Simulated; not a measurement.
## The In2S2 bilayer (AB) between two gates

Aim: screening and gap of the neutral In2S2 bilayer (AB) between oppositely charged gates.

Calculated with an electronic-structure code; plane-wave DFT, PBE-D3(BJ), built-in PAW.

Most raw output is cut from this account.

## (1) The structure

The cell holds 8 atoms: 4 S and 4 In. Cell: a = 3.900 Å, b = 3.900 Å, c = 57.025 Å, α = 90.0°, β = 90.0°, γ = 120.0°. Regions: layer 1: In2S2, 4 atoms (2 S and 2 In); layer 2: In2S2, 4 atoms (2 S and 2 In). Vacuum lies along c.

## (2) Relaxing the slab

The starting cell is a guess, so the in-plane lattice and the atoms are relaxed first, with the slab cut off from its images along the normal.

Contents of input.yaml:

```yaml
crystal:
  lattice:
    - [3.9, 0.0, 0.0]
    - [-1.95, 3.3774990748, 0.0]
    - [0.0, 0.0, 57.0251121992]
  atoms:
    - { symbol: S, position: [0.3333333333, 0.6666666667, 0.3857949446] }
    - { symbol: In, position: [0.0, 0.0, 0.4048440618] }
    - { symbol: In, position: [0.0, 0.0, 0.454646682] }
    - { symbol: S, position: [0.3333333333, 0.6666666667, 0.4736957992] }
    - { symbol: S, position: [0.6666666667, 0.3333333333, 0.5263042008] }
    - { symbol: In, position: [0.3333333333, 0.6666666667, 0.545353318] }
    - { symbol: In, position: [0.3333333333, 0.6666666667, 0.5951559382] }
    - { symbol: S, position: [0.6666666667, 0.3333333333, 0.6142050554] }
  periodic: [true, true, false]
kpoints:
  mp_grid: { grid: [12, 12, 1] }
hamiltonian:
  xc: pbe
  dispersion: d3bj
scf:
  occupations: { method: fermi_dirac, width: 0.05 }
  convergence: { dr2_threshold: 1.0e-09 }
relax:
  f_tol: 0.004
  max_steps: 90
  cell: {}
output:
  write_potential: true
  write_density: true
  volumetric_format: npy
```

Command:

```bash
dft run input.yaml --threads 4 --pin off --max-ram 8192MiB --backend cpu --events-out ev --progress --plain --runs-dir out
```

The job ended after 2.3 min (4 threads of Arm Neoverse V1, shared host; peak memory 1.4 GiB).

The steps of the relaxation:

| step | energy less that of the first step (eV) | largest force component (eV/Å) | volume (Å³) |
| --- | --- | --- | --- |
| 1 | 0.0000 | 0.7881 | 751.15 |
| 2 | -0.0163 | 0.9282 | 738.19 |
| 3 | -0.1184 | 0.0448 | 744.58 |
| 4 | -0.1191 | 0.0212 | 743.23 |
| 5 | -0.1193 | 0.0015 | 742.53 |
| 6* | -0.1188 | 0.0016 | 742.53 |

Relaxation steps marked * repeat the geometry before them on a plane-wave basis chosen anew for their cell, so energy and pressure can jump there.

Forces are held to the 6 operations that the run works with; a distortion that breaks them can't arise in this run.

| cell as run | before | after | change |
| --- | --- | --- | --- |
| a (Å) | 3.900 | 3.878 | -0.6 % |
| b (Å) | 3.900 | 3.878 | -0.6 % |

The atoms that moved most (Å, along periodic axes as changes of fractional coordinates times the final cell, across vacuum about the mean position):

| atom | dx | dy | dz | length |
| --- | --- | --- | --- | --- |
| S8 | 0.000 | 0.000 | 0.101 | 0.101 |
| S1 | 0.000 | 0.000 | -0.101 | 0.101 |
| S5 | 0.000 | 0.000 | -0.060 | 0.060 |
| S4 | 0.000 | 0.000 | 0.060 | 0.060 |
| In6 | 0.000 | 0.000 | 0.038 | 0.038 |
| In3 | 0.000 | 0.000 | -0.038 | 0.038 |

The lattice constant a goes from 3.900 to 3.878 Å.

## (3) Gated layer, displacement field 0, start network

The slab is cut off from its images along the normal. Two sheets of opposite charge stand for the gates, so the stack stays neutral in a displacement field; barriers ahead of the sheets keep electrons from leaking to them. The uncharged case sets the zero.

The cell differs from the one that the last finished run ended in (c 57.025 → 56.227 Å).

Contents of input.yaml:

```yaml
crystal:
  lattice:
    - [3.8775500685, 0.0, 0.0]
    - [-1.9387750342, 3.3580568637, 0.0]
    - [0.0, 0.0, 56.2268877553]
  atoms:
    - { symbol: S, position: [0.3333333333, 0.6666666667, 0.3823793359] }
    - { symbol: In, position: [0.0, 0.0, 0.4035745823] }
    - { symbol: In, position: [0.0, 0.0, 0.4533256002] }
    - { symbol: S, position: [0.3333333333, 0.6666666667, 0.4743874705] }
    - { symbol: S, position: [0.6666666667, 0.3333333333, 0.5256008851] }
    - { symbol: In, position: [0.3333333333, 0.6666666667, 0.5466741579] }
    - { symbol: In, position: [0.3333333333, 0.6666666667, 0.596426337] }
    - { symbol: S, position: [0.6666666667, 0.3333333333, 0.6176206641] }
  periodic: [true, true, false]
  symmetry: { detect: true }
kpoints:
  mp_grid: { grid: [24, 24, 1] }
  band_path:
    path: [[0, 0, 0], [0.5, 0, 0], [0.33333333, 0.33333333, 0], [0, 0, 0]]
    npoints: 16
hamiltonian:
  xc: pbe
  dispersion: d3bj
scf:
  occupations: { method: fermi_dirac, width: 0.02585 }
  convergence: { dr2_threshold: 1.0e-10 }
output:
  forces: true
  eigenvalues: true
  dos: { projected: true, e_range: [-3, 3], de: 0.01 }
  write_potential: true
  write_density: true
  volumetric_format: npy
  elf: true
external_charges:
  - { charge: 0, barrier: 10, axis: 3, height: 38.227, sigma: 0.25 }
  - { charge: 0, barrier: 10, axis: 3, height: 18.0, sigma: 0.25 }
```

Wall time 2.3 min (4 threads); peak memory 2.3 GiB.

Numbers from this step:

| Property | Result |
| --- | --- |
| gap on the k-mesh | 1.362 eV |
| gap along the path | 1.362 eV |
| smallest direct gap along the path | 1.399 eV |
| gap, the smaller of path and mesh | 1.362 eV |
| potential beyond the upper barrier and gate, less the barrier, from the Fermi level | 5.357 eV |

The electron's electrostatic potential energy less the Fermi level oscillates, so the rows of the table below give means over windows of 2 Å about each position, cut where the curve ends. Its maxima inside the range that stand out by 2 % of the span (Å: eV): 24.0: -2.80, 28.1: 0.637, 32.2: -2.79. Its minima: 22.3: -5.58, 25.9: -5.63, 30.3: -5.61, 34.0: -5.57.

Running mean over a fixed 2.8 Å (it still follows the layers) of the planar mean; beyond a gate it holds the 10 eV model barrier. Electron's electrostatic potential energy less the Fermi level against z; means over each step:

z (Å), electron's electrostatic potential energy less the Fermi level (eV) and a bar from the least value:
```
        4       15.3 ##############################
        6       15.3 ##############################
        8       15.3 ##############################
       10       15.3 ##############################
       12       15.3 ##############################
       14       15.3 ##############################
       16       15.1 ##############################
       18       10.3 ######################
       20        3.0 ###########
       22       -4.3 
       24       -3.2 ##
       26       -4.6 
       28       -0.2 #######
       30       -4.3 
       32       -3.2 ##
       34       -4.5 
       36        2.1 ##########
       38        9.5 #####################
       40       15.0 #############################
       42       15.4 ##############################
       44       15.4 ##############################
       46       15.4 ##############################
       48       15.4 ##############################
       50       15.4 ##############################
       52       15.4 ##############################
```

The density of states has structure finer than the step of the table below, so its rows give means over 0.2 eV, whole bins alone (the curve runs from -3 to 2.63 eV). Peaks (eV: height): -2.97: 10.9, -2.82: 10.8, -2.55: 13.7, -2.41: 20.5, -1.83: 10.0, -1.16: 10.3, 1.88: 9.11.

Density of states against energy, zero at the Fermi level of the run, which the smearing sets inside the gap; means over each step:

energy (eV), density of states (states/eV a cell) and a bar:
```
     -2.8        8.7 #######################
     -2.6       11.0 #############################
     -2.4       11.4 ##############################
     -2.2        4.2 ###########
     -2.0        3.7 ##########
     -1.8        7.1 ###################
     -1.6        3.3 #########
     -1.4        3.1 ########
     -1.2        5.1 #############
     -1.0        1.2 ###
     -0.8        2.2 ######
     -0.6        0.0 
     -0.4        0.0 
     -0.2        0.0 
      0.0        0.0 
      0.2        0.0 
      0.4        0.0 
      0.6        0.0 
      0.8        0.1 
      1.0        0.2 
      1.2        0.6 #
      1.4        2.2 ######
      1.6        3.9 ##########
      1.8        8.0 #####################
      2.0        8.0 #####################
      2.2        6.5 #################
      2.4        5.8 ###############
```

Projected DOS per atom over height of the atomic layer and energy from the Fermi level. Layers: S In In S S In In S from below.

Values in states/eV, 22 rows by 8 columns, each cell a mean:
```
0.23 0.53 0.51 0.23 0.30 0.63 0.62 0.29
0.59 0.97 1.00 0.58 0.53 0.85 0.90 0.51
0.76 1.18 1.13 0.76 0.75 1.15 1.11 0.76
0.63 0.93 0.96 0.63 0.66 0.98 1.06 0.70
0.29 0.43 0.43 0.28 0.26 0.42 0.33 0.23
0.08 0.10 0.15 0.10 0.08 0.11 0.10 0.08
0.03 0.02 0.02 0.02 0.02 0.02 0.02 0.02
0.01 0.01 0.01 0.01 0.01 0.01 0.01 0.01
0.00 0.00 0.00 0.00 0.00 0.00 0.00 0.00
0.00 0.00 0.00 0.00 0.00 0.00 0.00 0.00
0.00 0.00 0.00 0.00 0.00 0.00 0.00 0.00
0.00 0.00 0.00 0.00 0.00 0.00 0.00 0.00
0.00 0.00 0.00 0.00 0.00 0.00 0.00 0.00
0.29 0.09 0.10 0.36 0.39 0.11 0.10 0.32
0.54 0.19 0.22 0.51 0.53 0.23 0.20 0.54
0.60 0.30 0.33 0.59 0.58 0.32 0.30 0.59
0.44 0.37 0.38 0.46 0.47 0.40 0.38 0.47
1.07 0.56 0.57 0.89 0.88 0.56 0.57 1.15
0.84 0.12 0.11 0.82 0.83 0.11 0.12 0.85
1.87 0.25 0.46 2.21 2.45 0.45 0.25 1.83
2.58 0.48 0.40 1.85 1.81 0.39 0.49 2.62
1.97 0.53 0.41 1.63 1.60 0.40 0.50 1.90
```
Columns: height of the atomic layer (Å) from 21.5 to 34.7 (not evenly spaced); rows upwards: energy from the Fermi level (eV) from -2.98 to 2.62.

The electronic bands at the labelled points (eV, zero at the Fermi level of the run, which the smearing sets inside the gap):

| point | band 35 | band 36 | band 37 | band 38 | band 39 | band 40 | band 41 | band 42 |
| --- | --- | --- | --- | --- | --- | --- | --- | --- |
| Γ | -1.69 | -1.69 | -1.45 | -0.76 | 0.63 | 1.20 | 2.22 | 2.26 |
| halfway | -2.23 | -2.15 | -1.18 | -0.95 | 1.87 | 2.00 | 2.20 | 2.38 |
| M | -2.63 | -2.55 | -1.89 | -1.78 | 1.25 | 1.38 | 1.71 | 1.85 |
| halfway | -2.61 | -2.43 | -1.82 | -1.81 | 1.68 | 1.73 | 2.14 | 2.28 |
| K | -2.51 | -2.42 | -1.95 | -1.84 | 1.66 | 1.69 | 2.49 | 2.50 |
| halfway | -2.60 | -2.44 | -1.17 | -1.06 | 2.17 | 2.27 | 2.54 | 2.59 |
| Γ | -1.69 | -1.69 | -1.45 | -0.76 | 0.63 | 1.20 | 2.22 | 2.26 |

Valence density in the ca plane at fractional y = 0.667, with atoms of S and In within 0.2 Å of it. It is the smooth field of the valence electrons, not physical close to the nuclei.

Values in units of 1e-1 e/Å³, 6 rows by 16 columns, each cell a mean:
```
0.0 0.0 0.0 0.0 0.0 0.0 0.2 0.9 2.2 1.7 1.0 2.4 1.5 0.5 0.5 2.5
0.0 0.0 0.0 0.0 0.0 0.0 0.3 1.3 2.2 1.4 0.9 2.0 1.9 0.7 0.5 2.3
0.0 0.0 0.0 0.0 0.0 0.1 1.3 6.3 3.9 0.8 0.5 1.7 6.2 3.9 0.5 1.3
0.0 0.0 0.0 0.0 0.0 0.1 3.5 8.3 6.8 0.7 0.3 2.3 8.1 8.2 0.8 1.4
0.0 0.0 0.0 0.0 0.0 0.1 2.9 9.2 6.3 0.7 0.3 2.2 8.7 7.5 0.7 1.3
0.0 0.0 0.0 0.0 0.0 0.0 0.8 4.2 3.1 1.0 0.6 1.7 4.3 2.5 0.5 1.5
```
Columns run along c (16.0 Å, from fractional 0.25 to 0.54 of the cell), rows up along a (3.9 Å). Atoms in or near the plane, at fractional coordinates: S at (0.38, 0.33), S at (0.47, 0.33).

ELF in the ca plane at fractional y = 0.667, with atoms of S and In within 0.2 Å of it. It is the smooth field of the valence electrons, not physical close to the nuclei.

Ten even steps from '0' (0.00) to '9' (0.92), each cell a mean:
```
00000000000000000011222222344322222220003677
00000000000000000000011122345422211100014777
00000000000000000012332222344322223321003677
00000000000000012467776422222222357776201345
00000000000000125799988742100113689899610122
00000000000000147999547862000014785489830011
00000000000000247998206863000015772069940012
00000000000000146899658862000014786589830011
00000000000000125789998742111113589998510122
00000000000000002356775322223222346765101355
```
Columns run along c (16.0 Å, from fractional 0.25 to 0.54 of the cell), rows up along a (3.9 Å). Atoms in or near the plane, at fractional coordinates: S at (0.38, 0.33), S at (0.47, 0.33).

Electrostatic potential energy in the ca plane at fractional y = 0.667, with atoms of S and In within 0.2 Å of it. With pseudopotentials it is smooth inside the atoms' cores, unlike the true potential.

Ten even steps from '0' (-39 eV) to '9' (10 eV), each cell a mean:
```
99999999999887777777776656677665566777777776
99999999999887777777776555677665566777777766
99999999999887777777776656677666666777777776
99999999999887777777666666777766666667777776
99999999999887777775224677777777653246777776
99999999999887777751000577777777620004777775
99999999999887777750000467777777610102677765
99999999999887777762001577777777620004777775
99999999999887777775335677777777654346777776
99999999999887777777666666777766666677777777
```
Columns run along c (16.0 Å, from fractional 0.25 to 0.54 of the cell; values clipped at the 3rd and 97th percentile), rows up along a (3.9 Å). Atoms in or near the plane, at fractional coordinates: S at (0.38, 0.33), S at (0.47, 0.33).

The gap, the smaller of path and mesh, is 1.362 eV.

## (4) Gated layer, displacement field 0.905 V/nm

Changes to input.yaml since step 3:

```diff
@@ -30,3 +30,2 @@
   eigenvalues: true
-  dos: { projected: true, e_range: [-3, 3], de: 0.01 }
   write_potential: true
@@ -34,5 +33,6 @@
   volumetric_format: npy
-  elf: true
 external_charges:
   - { charge: 0, barrier: 10, axis: 3, height: 38.227, sigma: 0.25 }
+  - { charge: -0.006511, axis: 3, height: 39.727, sigma: 0.5 }
   - { charge: 0, barrier: 10, axis: 3, height: 18.0, sigma: 0.25 }
+  - { charge: 0.006511, axis: 3, height: 16.5, sigma: 0.5 }
```

Wall time 2.5 min (4 threads); peak memory 2 GiB; 10 min of CPU time.

Numbers from this step:

```
gap on the k-mesh                                                                   : 1.347 eV
gap along the path                                                                  : 1.346 eV
smallest direct gap along the path                                                  : 1.384 eV
gap, the smaller of path and mesh                                                   : 1.346 eV
potential beyond the upper barrier and gate, less the barrier, from the Fermi level : 5.792 eV
```

The electronic bands at the labelled points (eV, zero at the Fermi level of the run, which the smearing sets inside the gap):

| point | band 35 | band 36 | band 37 | band 38 | band 39 | band 40 | band 41 | band 42 |
| --- | --- | --- | --- | --- | --- | --- | --- | --- |
| Γ | -1.64 | -1.64 | -1.46 | -0.76 | 0.63 | 1.21 | 2.17 | 2.31 |
| halfway | -2.21 | -2.12 | -1.19 | -0.94 | 1.85 | 2.02 | 2.19 | 2.40 |
| M | -2.63 | -2.53 | -1.89 | -1.77 | 1.24 | 1.38 | 1.74 | 1.84 |
| halfway | -2.61 | -2.43 | -1.86 | -1.76 | 1.63 | 1.78 | 2.11 | 2.30 |
| K | -2.56 | -2.37 | -2.00 | -1.79 | 1.64 | 1.71 | 2.44 | 2.55 |
| halfway | -2.57 | -2.43 | -1.19 | -1.03 | 2.14 | 2.30 | 2.49 | 2.63 |
| Γ | -1.64 | -1.64 | -1.46 | -0.76 | 0.63 | 1.21 | 2.17 | 2.31 |

The gap, the smaller of path and mesh, is 1.346 eV.

## (5) Gated layer, displacement field 1.81 V/nm

Changes to input.yaml since step 4:

```diff
@@ -35,4 +35,4 @@
   - { charge: 0, barrier: 10, axis: 3, height: 38.227, sigma: 0.25 }
-  - { charge: -0.006511, axis: 3, height: 39.727, sigma: 0.5 }
+  - { charge: -0.013021, axis: 3, height: 39.727, sigma: 0.5 }
   - { charge: 0, barrier: 10, axis: 3, height: 18.0, sigma: 0.25 }
-  - { charge: 0.006511, axis: 3, height: 16.5, sigma: 0.5 }
+  - { charge: 0.013021, axis: 3, height: 16.5, sigma: 0.5 }
```

Elapsed: 2.4 min, on 4 threads; peak memory 2 GiB; 9.4 min of CPU time.

Electronic bands along the path, in eV, zero at the Fermi level of the run, which the smearing sets inside the gap:

| point | band 35 | band 36 | band 37 | band 38 | band 39 | band 40 | band 41 | band 42 |
| --- | --- | --- | --- | --- | --- | --- | --- | --- |
| Γ | -1.57 | -1.57 | -1.47 | -0.75 | 0.61 | 1.22 | 2.12 | 2.36 |
| halfway | -2.19 | -2.07 | -1.22 | -0.91 | 1.81 | 2.03 | 2.18 | 2.43 |
| M | -2.60 | -2.48 | -1.93 | -1.73 | 1.20 | 1.38 | 1.76 | 1.85 |
| halfway | -2.62 | -2.40 | -1.90 | -1.71 | 1.59 | 1.83 | 2.07 | 2.34 |
| K | -2.62 | -2.31 | -2.06 | -1.75 | 1.59 | 1.76 | 2.39 | 2.59 |
| halfway | -2.52 | -2.41 | -1.23 | -0.99 | 2.09 | 2.34 | 2.44 | 2.68 |
| Γ | -1.57 | -1.57 | -1.47 | -0.75 | 0.61 | 1.22 | 2.12 | 2.36 |

The gap, the smaller of path and mesh, is 1.314 eV.

## (6) Gated layer, displacement field 2.71 V/nm

Changes to input.yaml since step 5:

```diff
@@ -35,4 +35,4 @@
   - { charge: 0, barrier: 10, axis: 3, height: 38.227, sigma: 0.25 }
-  - { charge: -0.013021, axis: 3, height: 39.727, sigma: 0.5 }
+  - { charge: -0.019532, axis: 3, height: 39.727, sigma: 0.5 }
   - { charge: 0, barrier: 10, axis: 3, height: 18.0, sigma: 0.25 }
-  - { charge: 0.013021, axis: 3, height: 16.5, sigma: 0.5 }
+  - { charge: 0.019532, axis: 3, height: 16.5, sigma: 0.5 }
```

Elapsed: 2.4 min, on 4 threads; peak memory 1.9 GiB; 9.6 min of CPU time.

The gap, the smaller of path and mesh, is 1.269 eV.

## (7) Gated layer, displacement field 3.62 V/nm

Changes to input.yaml since step 6:

```diff
@@ -30,2 +30,3 @@
   eigenvalues: true
+  dos: { projected: true, e_range: [-3, 3], de: 0.01 }
   write_potential: true
@@ -33,6 +34,7 @@
   volumetric_format: npy
+  elf: true
 external_charges:
   - { charge: 0, barrier: 10, axis: 3, height: 38.227, sigma: 0.25 }
-  - { charge: -0.019532, axis: 3, height: 39.727, sigma: 0.5 }
+  - { charge: -0.026042, axis: 3, height: 39.727, sigma: 0.5 }
   - { charge: 0, barrier: 10, axis: 3, height: 18.0, sigma: 0.25 }
-  - { charge: 0.019532, axis: 3, height: 16.5, sigma: 0.5 }
+  - { charge: 0.026042, axis: 3, height: 16.5, sigma: 0.5 }
```

It took 2.5 min on 4 threads; peak memory 2.2 GiB.

The gap, the smaller of path and mesh, is 1.212 eV.

(Part 1 of 2 ends here.)

[Logs are printed without paths, hosts, clocks, repeated set-up lines and the standing remarks that a program may print on its own settings, such as how far it seeks lower states.]

[Hosts, paths, dates, database ids (printed as entryN), source tags and the programs' standing remarks are cut or masked in the printed files.]

[Maps of the electrostatic potential energy from the program leave out the sawtooth potential of an applied field or a dipole correction, so their vacuum need not be flat; planar profiles and work functions include it.]

[The density of states shown here was stored with 400 of the rows of the run's finer table, so its peaks can read low, often by over a quarter, or be missed, and its means over a window can be off by a tenth or more.]
